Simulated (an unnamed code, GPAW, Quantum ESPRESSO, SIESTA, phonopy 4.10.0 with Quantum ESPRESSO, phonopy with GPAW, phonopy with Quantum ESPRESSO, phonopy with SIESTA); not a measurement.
**SrBe (Pm-3m): phonons from several programs**

Wanted: supercells of SrBe (Pm-3m) of one size, with several sources of forces.

Method: DFT LDA, plane waves, GBRV ultrasoft pseudopotentials (first level), in Quantum ESPRESSO 7.5.

The structure was built from a prototype and need not be the compound's stable phase.

## Step 1: The structure

The structure is cubic, space group Pm-3m (No. 221). Conventional cell: a = 3.690 Å, b = 3.690 Å, c = 3.690 Å, α = 90.00°, β = 90.00°, γ = 90.00°. Nearest to Sr lie 8 Be at 3.20 Å. Nearest to Be lie 8 Sr at 3.20 Å. Farther neighbours are not listed.

## Step 2: A probe with smearing

A cheap run with smearing and empty bands tells whether the crystal has a gap, which sets the smearing width and the k meshes later on.

This step: DFT LDA, scalar-relativistic, plane waves, PAW; PAW set soft_1 (unnamed code).

File input.yaml:

```yaml
crystal:
  lattice:
    - [3.68962, 0.0, 0.0]
    - [0.0, 3.68962, 0.0]
    - [0.0, 0.0, 3.68962]
  atoms:
    - { symbol: Sr, position: [0.5, 0.5, 0.5] }
    - { symbol: Be, position: [0.0, 0.0, 0.0] }
kpoints:
  mp_grid: { grid: [6, 6, 6] }
hamiltonian:
  xc: lda
  pseudopotentials: { kind: paw, paw: { folder: soft_1 }, xc_functional: pbe }
scf:
  occupations: { method: gaussian, width: 0.1 }
output:
  forces: true
  stress: true
  eigenvalues: true
```

The run is started by

```console
$ dft run input.yaml --threads 4 --pin off --max-ram 9216MiB --backend cpu --events-out ev --progress --plain --runs-dir out
```

Numbers of over 12 decimals in the logs are rounded to 6 here.

Output:

```text
Engine: dft, aarch64-unknown-linux-gnu
Pseudopotentials: kind: paw
Pseudopotential: Sr, paw, valence charge 10, recommended cutoff 420 eV (normal), soft_1/Sr.paw
Pseudopotential: Be, paw, valence charge 2, recommended cutoff 420 eV (normal), soft_1/Be.paw
Functional definition: SPW92
  exchange = slater_x
  correlation = pw_c
Crystal: 2 atoms, lattice volume = 50.228 Å³
Basis set: ecut = 420 eV, 1021 PW (Γ)
Bands: 10, of which v1, the nominal top of the filled ones, is band 6 counted from 1 (5 counted from 0)
Symmetry: 48 space group operations
Space group: Pm-3m (ITA 221), of the structure as read, at distance tolerance 3.7e-5 Å
k-points: 20 of 216
Non-local potential: Sr, projectors of the file, l = 0: 3, l = 1: 2, l = 2: 2
Non-local potential: Be, projectors of the file, l = 0: 2, l = 1: 2, l = 2: 1
PAW form: soft (Blöchl's): semilocal exchange-correlation on the pseudo side does not see the compensation charge
[...]
E_smearing   = -0.003095  (= −TS)
  E_closure    = -0.000000  (closes the sum)
  Σ components = -3531.485358   (vs F -3531.485358, Δ=0.00e0)
--- Forces (eV/Å), atoms counted from 1 ---
  atom   1  Sr    -0.00000000     0.00000000    -0.00000000
  atom   2  Be    -0.00000000     0.00000000    -0.00000000
  max |Σ_I F_I| component: 1.31e-30 eV/Å
--- Stress (GPa, compression-positive) ---
       -1.147797       0.000000       0.000000
       -0.000000      -1.147797       0.000000
        0.000000       0.000000      -1.147797
  P = ⅓ Tr σ = -1.1478 GPa (-11.478 kbar)
--- Band table (eV; the first three rows and the last of 20) ---
  k-point 0: bands = ["-28.6640", "-10.5487", "-10.5487", "-10.5487", "1.1539", "7.6267", "7.6267", "9.8632", "9.8632", "9.8632"]
  k-point 1: bands = ["-28.6555", "-10.6765", "-10.5368", "-10.5368", "1.5232", "7.0720", "7.8150", "9.4358", "9.4358", "10.2044"]
  k-point 2: bands = ["-28.6385", "-10.9199", "-10.5127", "-10.5127", "2.5105", "5.5653", "8.2711", "8.7781", "8.7781", "11.8523"]
  k-point 19: bands = ["-28.5651", "-10.8809", "-10.8809", "-10.8809", "5.2658", "5.2658", "5.2658", "6.7286", "12.2742", "12.2742"]
[key lines of the parts left out:]
SCF converged after 6 iterations
Free energy (F): -3531.485358 eV
Fermi energy:    6.235547 eV
```

It took 0.31 s on 4 threads of Arm Neoverse V2, shared host; peak memory 0.26 GiB.

Numbers from this step:

```
pressure          : -1.148 GPa
volume per atom   : 25.11 Å³
gap on the k-mesh : 0 eV
```

No gap opens on this mesh, so smearing is kept; the start stands at -1.1 GPa.

## Step 3: Relaxing the cell, Quantum ESPRESSO LDA

A level has its own equilibrium cell, which is sought here; levels that aren't relaxed below take the first one's cell. Plane waves with GBRV ultrasoft potentials: the basis doesn't move with the atoms and converges with the cutoff.

This step: DFT LDA, plane waves, GBRV ultrasoft pseudopotentials (Quantum ESPRESSO 7.5).

File relax.py:

```python
import os
import numpy as np
from ase.io import read, write
from ase.calculators.espresso import Espresso, EspressoProfile
from ase.constraints import FixSymmetry
from ase.optimize import BFGS
from ase.filters import FrechetCellFilter

def calculator(label):
    return Espresso(profile=EspressoProfile(command='mpirun -n 4 pw.x -nk 4', pseudo_dir=os.path.abspath('pseudo')), directory=label,
                    pseudopotentials={'Sr': 'Sr.upf', 'Be': 'Be.upf'}, kpts=(12, 12, 12),
                    input_data=dict(ecutwfc=61.0, ecutrho=366.0, occupations='smearing', smearing='fd', degauss=0.00735, conv_thr=1e-10,
                                    mixing_beta=0.7, electron_maxstep=200, tprnfor=True, tstress=True))

atoms = read('POSCAR')
atoms.set_constraint(FixSymmetry(atoms, symprec=1e-3))
atoms.calc = calculator('relax')
opt = BFGS(FrechetCellFilter(atoms), trajectory='relax.traj')
if not opt.run(fmax=0.002, steps=80):
    raise RuntimeError('relaxation not converged')
print('cell', atoms.cell.cellpar().round(4), 'volume per atom', round(atoms.get_volume() / len(atoms), 4))
```

File POSCAR:

```
Sr Be
 1.0000000000000000
     3.6896200000000001    0.0000000000000000    0.0000000000000000
     0.0000000000000000    3.6896200000000001    0.0000000000000000
     0.0000000000000000    0.0000000000000000    3.6896200000000001
 Sr  Be 
   1   1
Direct
  0.5000000000000000  0.5000000000000000  0.5000000000000000
  0.0000000000000000  0.0000000000000000  0.0000000000000000
```

The run is started by

```console
$ python relax.py
```

Output:

```text
[clock times left out]
Step          Energy          fmax
BFGS:    0    -1335.047349        0.172478
BFGS:    1    -1335.048556        0.154658
BFGS:    2    -1335.053303        0.004806
BFGS:    3    -1335.053308        0.000111
cell [ 3.6471  3.6471  3.6471 90.     90.     90.    ] volume per atom 24.2549
```

Step by step:

```tsv
step	energy less that of the first step (eV)	volume (Å³)
1	0.0000	50.23
2	-0.0012	50.04
3	-0.0060	48.46
4	-0.0060	48.51
```

```tsv
conventional cell, symmetrised	before	after	change
a (Å)	3.690	3.647	-1.2 %
b (Å)	3.690	3.647	-1.2 %
c (Å)	3.690	3.647	-1.2 %
volume (Å³/atom)	25.11	24.25	-3.4 %
```

The relaxed structure:

```
Sr Be
1.0
     3.64706    0.00000    0.00000
     0.00000    3.64706    0.00000
     0.00000    0.00000    3.64706
Sr Be
1 1
Direct
  0.50000 0.50000 0.50000
  0.00000 0.00000 0.00000
```

Worked out from the results:

| Property | Result |
| --- | --- |
| volume per atom | 24.25 Å³ |

The cutoff is raised for this step, since the stress converges more slowly than the forces and a low one would shrink the cell.

## Step 4: Forces on displaced supercells, Quantum ESPRESSO LDA (own cell)

Moving one atom of a 2×2×2 supercell by 0.02 Å and reading all forces gives a row of force constants; symmetry keeps the number of cells small.

File forces.py:

```python
import os
import numpy as np
from ase.io import read, write
from ase.calculators.espresso import Espresso, EspressoProfile
from glob import glob

def calculator(label):
    return Espresso(profile=EspressoProfile(command='mpirun -n 4 pw.x -nk 4', pseudo_dir=os.path.abspath('pseudo')), directory=label,
                    pseudopotentials={'Sr': 'Sr.upf', 'Be': 'Be.upf'}, kpts=(5, 5, 5),
                    input_data=dict(ecutwfc=45.0, ecutrho=270.0, occupations='smearing', smearing='fd', degauss=0.00735, conv_thr=1e-10,
                                    mixing_beta=0.7, electron_maxstep=200, tprnfor=True, tstress=False))

forces = []
for name in sorted(glob('POSCAR-*')):
    atoms = read(name, format='vasp')
    atoms.calc = calculator(name.replace('POSCAR', 'disp'))
    forces.append(atoms.get_forces())
    print(name, 'energy', round(atoms.get_potential_energy(), 6), 'eV  largest force', round(float(abs(forces[-1]).max()), 5), 'eV/A', flush=True)
np.save('forces.npy', np.array(forces))
```

File POSCAR:

```
Sr Be
 1.0000000000000000
     3.6470612999999994    0.0000000000000000    0.0000000000000000
     0.0000000000000000    3.6470612999999994    0.0000000000000000
     0.0000000000000000    0.0000000000000000    3.6470612999999994
 Sr  Be 
   1   1
Direct
  0.4999999999999999  0.4999999999999999  0.4999999999999999
  0.0000000000000000  0.0000000000000000  0.0000000000000000
```

File displace.py:

```python
import phonopy
from phonopy.interface.calculator import read_crystal_structure, write_supercells_with_displacements

cell, info = read_crystal_structure('POSCAR', interface_mode='vasp')
ph = phonopy.Phonopy(cell, supercell_matrix=[2, 2, 2], primitive_matrix='P')
ph.generate_displacements(distance=0.02)
write_supercells_with_displacements('vasp', ph.supercell, ph.supercells_with_displacements)
ph.save('phonopy_disp.yaml')
print(len(ph.supercells_with_displacements), 'displaced supercells of', len(ph.supercell), 'atoms')
```

The run is started by

```console
$ python displace.py
$ python forces.py
```

Output:

```text
POSCAR-001 energy -10680.399454 eV  largest force 0.07873 eV/A
POSCAR-002 energy -10680.399834 eV  largest force 0.03581 eV/A
```

The largest force components lie between 0.036 and 0.079 eV/Å. The forces are taken at 45 Ry, well under the cutoff of the relaxation, so they carry a larger basis error.

## Step 5: From forces to phonons, Quantum ESPRESSO LDA (own cell)

Forces over shifts give the constants, symmetry fills in the rest, and the drift of the forces is removed so that the acoustic modes vanish at Γ. Only wavevectors that fit the supercell are exact.

File phonons.py:

```python
import numpy as np
import phonopy

ph = phonopy.load('phonopy_disp.yaml', produce_fc=False, is_nac=False)
f = np.load('forces.npy')
ph.forces = f - f.mean(axis=1, keepdims=True)
ph.produce_force_constants()
ph.symmetrize_force_constants()
ph.run_mesh([2, 2, 2], is_gamma_center=True)
for q, w, x in zip(ph.mesh.qpoints, ph.mesh.weights, ph.mesh.frequencies):
    print('q', np.round(q, 4), 'weight', w, 'THz', np.round(x, 3))
ph.run_mesh([15, 15, 15], is_gamma_center=True)
ph.run_thermal_properties(temperatures=[100, 300], cutoff_frequency=0.05)
for t, F, S, C in zip(*ph.thermal_properties.thermal_properties):
    print(f'T {t:.0f} K  F {F:.3f} kJ/mol  S {S:.3f} J/K/mol  Cv {C:.3f} J/K/mol')
```

The run is started by

```console
$ python phonons.py
```

Output:

```text
q [0. 0. 0.] weight 1 THz [-0.    -0.     0.     9.105  9.105  9.105]
q [-0.5  0.   0. ] weight 3 THz [2.784 2.784 3.8   4.635 9.057 9.057]
q [-0.5 -0.5  0. ] weight 3 THz [-1.15  -1.15   2.49   5.209  5.209  9.435]
q [-0.5 -0.5 -0.5] weight 1 THz [3.781 3.781 3.781 4.101 4.101 4.101]
T 100 K  F 4.671 kJ/mol  S 26.960 J/K/mol  Cv 32.313 J/K/mol
T 300 K  F -5.785 kJ/mol  S 72.023 J/K/mol  Cv 46.685 J/K/mol
```

Worked out from the results:

```yaml
share_of_modes_beyond_3i_cm_minus1_on_the_dense_interpolated_mesh: 0.0047
lowest_frequency_on_the_path: -38.37 cm⁻¹
highest_optical_zone_centre_mode_no_lo_to_term: 303.7 cm⁻¹
lowest_optical_zone_centre_mode: 303.7 cm⁻¹
lowest_mode_on_the_q_mesh_acoustic_ones_at_the_zone_centre_apart: -38.37 cm⁻¹
```

No LO-TO term; unit eigenvectors of the mass-weighted matrix. Modes at Γ, with each element's share of the kinetic energy:

```tsv
mode	frequency (cm⁻¹)	symmetry	Sr %	Be %
1	0.0	T1u	91	9
2	0.0	T1u	91	9
3	0.0	T1u	91	9
4	303.7	T1u	9	91
5	303.7	T1u	9	91
6	303.7	T1u	9	91
```

Displacements in mode 5 (303.7 cm⁻¹), the largest set to 1:
```
Sr1  0.00  0.01 -0.10
Be2  0.00 -0.05  1.00
```

Frequencies (cm⁻¹) at each irreducible wavevector; negative means imaginary. Frequencies by wavevector:

```tsv
q (fractions)	star	mode 1	mode 2	mode 3	mode 4	mode 5	mode 6
0 0 0	1	0	0	0	303.7	303.7	303.7
-0.5 0 0	3	92.86	92.86	126.8	154.6	302.1	302.1
-0.5 -0.5 0	3	-38.37	-38.37	83.06	173.8	173.8	314.7
-0.5 -0.5 -0.5	1	126.1	126.1	126.1	136.8	136.8	136.8
```

Phonopy, no LO-TO term. Phonon branches along the path, in cm⁻¹:

```tsv
point	branch 1	branch 2	branch 3	branch 4	branch 5	branch 6
Γ	0	0	0	304	304	304
halfway	66	66	70	247	303	303
X	93	93	127	155	302	302
halfway	60	88	112	164	236	308
M	-38	-38	83	174	174	315
halfway	55	78	107	232	249	306
Γ	0	0	0	304	304	304
halfway	86	86	110	233	243	243
R	126	126	126	137	137	137
halfway	56	111	115	161	234	241
X	93	93	127	155	302	302
jump to R	126	126	126	137	137	137
halfway	68	68	113	164	164	240
M	-38	-38	83	174	174	315
```

The phonon branches as a text plot (rows in cm⁻¹):

```
    307 |***************************                    **     **
    293 | *      *             **   **                 *
    278 |  *      *           *      **               *       *
    263 |                    *        **             *
    248 |   *      *         *         **            *
    234 |    *              *           *           *        *
    219 |           *      *             *         *        *
    204 |            *      *             *       *
    190 |     *          ***              *       *
    175 |            ******                *     *         *  ***
    160 |      ******                       **  **********  **
    146 |                                     * *         **
    131 |       ***                           ****     *****
    116 |      *   *       **           ** **** *******   * **
    101 |     *     *     *  *         * ***    *    ***   *  *
     87 |    ****************         * *        *     ***  *  **
     72 |   **     *         **      * *          *          *
     57 |                * *****    * *            ****
     43 |  *        * *   *   ***    *                        *
     28 | *          *         *** **
     13 |*               *       * *
     -2 |               *         *
    -16 |
    -31 |             ***                                      **
         Γ      X      M          Γ            R        X|R     M
```

The phonon density of states has structure finer than the step of the table below, so its rows give means over 10 cm⁻¹, whole bins alone (the curve runs from -43.6 to 334 cm⁻¹). Peaks (cm⁻¹: height): Be 56.1: 0.00957, 174.8: 0.0238, 200.9: 0.0234, 231.8: 0.0335, 262.7: 0.0383, 284.0: 0.0408, 300.7: 0.0487; Sr 68.0: 0.0314, 89.4: 0.0482, 113.1: 0.0551, 172.5: 0.0117.

Phonopy on the run's constants, 15x15x15 mesh, Gaussian sigma 2.7 cm-1. Phonon density of states against wavenumber; means over each step; values in 1/cm⁻¹/cell:

```tsv
wavenumber (cm⁻¹)	Be	Sr
-30	3.9e-4	3.7e-4
-20	4.9e-4	5.0e-4
-10	4.7e-4	4.8e-4
0	3.5e-5	1.0e-4
10	5.9e-4	7.0e-4
20	2.9e-4	0.00113
30	0.00141	0.00327
40	0.00226	0.00623
50	0.00424	0.0131
60	0.00775	0.0263
70	0.00672	0.0275
80	0.00433	0.0306
90	0.00377	0.0452
100	0.00322	0.0310
110	0.00345	0.0438
120	0.00138	0.0249
130	3.1e-4	0.00342
140	2.9e-4	6.3e-4
150	0.00177	0.00132
160	0.0132	0.00696
170	0.0191	0.0113
180	0.0166	0.00655
190	0.00864	0.00147
200	0.0193	0.00343
210	0.00751	0.00162
220	0.00324	1.8e-4
230	0.0254	0.00192
240	0.00831	0.00106
250	0.00216	1.1e-4
260	0.0290	0.00135
270	0.00722	5.1e-4
280	0.0182	6.7e-4
290	0.0234	7.8e-4
300	0.0392	0.00122
310	0.0156	2.0e-4
320	6.2e-4	0
```

The thermal lines of the log leave the imaginary modes out and are not taken as results.

The lowest mode on the 2×2×2 mesh, acoustic ones at Γ apart, is imaginary, 38i cm⁻¹.

## Step 6: The level's own cell, GPAW LDA

A level has its own equilibrium cell, which is sought here; levels that aren't relaxed below take the first one's cell. Plane waves don't move with the atoms and converge with the cutoff; the PAW setups add fixed atomic parts.

This step: DFT LDA, scalar-relativistic, plane waves, GPAW PAW setups (GPAW 26.7.0).

File relax.py:

```python
import os
import numpy as np
from ase.io import read, write
from gpaw import GPAW, PW, FermiDirac
from ase.constraints import FixSymmetry
from ase.optimize import BFGS
from ase.filters import FrechetCellFilter

def calculator(label):
    return GPAW(mode=PW(850), xc='LDA', kpts={'size': (12, 12, 12), 'gamma': True}, occupations=FermiDirac(0.1),
                convergence={'forces': 1e-4, 'density': 1e-7}, maxiter=200, txt=label + '.txt')

atoms = read('POSCAR')
atoms.set_constraint(FixSymmetry(atoms, symprec=1e-3))
atoms.calc = calculator('relax')
opt = BFGS(FrechetCellFilter(atoms), trajectory='relax.traj')
if not opt.run(fmax=0.002, steps=80):
    raise RuntimeError('relaxation not converged')
print('cell', atoms.cell.cellpar().round(4), 'volume per atom', round(atoms.get_volume() / len(atoms), 4))
```

POSCAR is that of step 4.

The run is started by

```console
$ mpirun -n 4 gpaw python relax.py
```

Output:

```text
[clock times left out]
Step          Energy          fmax
BFGS:    0       -5.091287        0.047610
BFGS:    1       -5.091380        0.042317
BFGS:    2       -5.091730        0.000303
cell [ 3.6582  3.6582  3.6582 90.     90.     90.    ] volume per atom 24.4785
cell [ 3.6582  3.6582  3.6582 90.     90.     90.    ] volume per atom 24.4785
cell [ 3.6582  3.6582  3.6582 90.     90.     90.    ] volume per atom 24.4785
cell [ 3.6582  3.6582  3.6582 90.     90.     90.    ] volume per atom 24.4785
```

Step by step:

```tsv
step	energy less that of the first step (eV)	volume (Å³)
1	0.0000	48.51
2	-0.0001	48.56
3	-0.0004	48.96
```

```tsv
conventional cell, symmetrised	before	after	change
a (Å)	3.647	3.658	+0.3 %
b (Å)	3.647	3.658	+0.3 %
c (Å)	3.647	3.658	+0.3 %
volume (Å³/atom)	24.25	24.48	+0.9 %
```

The relaxed structure:

```
CELL_PARAMETERS angstrom
3.65823 0.00000 0.00000
0.00000 3.65823 0.00000
0.00000 0.00000 3.65823
ATOMIC_POSITIONS crystal
Sr 0.50000 0.50000 0.50000
Be 0.00000 0.00000 0.00000
```

Worked out from the results:

```yaml
volume_per_atom: 24.48 Å³
```

Its volume is 0.9 % above that of the first level. The cutoff is raised for this step, since the stress converges more slowly than the forces and a low one would shrink the cell.

## Step 7: Displaced cells, GPAW LDA (own cell)

File forces.py:

```python
import os
import numpy as np
from ase.io import read, write
from gpaw import GPAW, PW, FermiDirac
from glob import glob
from ase.parallel import parprint, world

def calculator(label):
    return GPAW(mode=PW(650), xc='LDA', kpts={'size': (5, 5, 5), 'gamma': True}, occupations=FermiDirac(0.1),
                convergence={'forces': 1e-4, 'density': 1e-7}, maxiter=200, txt=label + '.txt')

forces = []
for name in sorted(glob('POSCAR-*')):
    atoms = read(name, format='vasp')
    atoms.calc = calculator(name.replace('POSCAR', 'disp'))
    forces.append(atoms.get_forces())
    parprint(name, 'energy', round(atoms.get_potential_energy(), 6), 'eV  largest force', round(float(abs(forces[-1]).max()), 5), 'eV/A', flush=True)
if world.rank == 0:
    np.save('forces.npy', np.array(forces))
```

File POSCAR:

```
Sr Be
 1.0000000000000000
     3.6582339000000008    0.0000000000000000    0.0000000000000000
     0.0000000000000000    3.6582339000000008    0.0000000000000000
     0.0000000000000000    0.0000000000000000    3.6582339000000008
 Sr  Be 
   1   1
Direct
  0.5000000000000000  0.5000000000000000  0.5000000000000000
  0.0000000000000000  0.0000000000000000  0.0000000000000000
```

displace.py is that of step 4.

The run is started by

```console
$ python displace.py
$ mpirun -n 4 gpaw python forces.py
```

Output:

```text
POSCAR-001 energy -40.519325 eV  largest force 0.0784 eV/A
POSCAR-002 energy -40.519751 eV  largest force 0.03576 eV/A
```

Numbers from this step:

* net force left over, by displaced cell: 0, 0 eV/Å

The largest force components lie between 0.036 and 0.078 eV/Å. The forces are taken at 650 eV, well under the cutoff of the relaxation, so they carry a larger basis error.

(Continued in part 2 of 3.)

[Host names and launcher messages were left out of these logs when they were recorded.]

[Logs are printed without paths, hosts, clocks, repeated set-up lines and the standing remarks that a program may print on its own settings, such as how far it seeks lower states.]

[Hosts, paths, dates, database ids (printed as entryN), source tags and the programs' standing remarks are cut or masked in the printed files.]
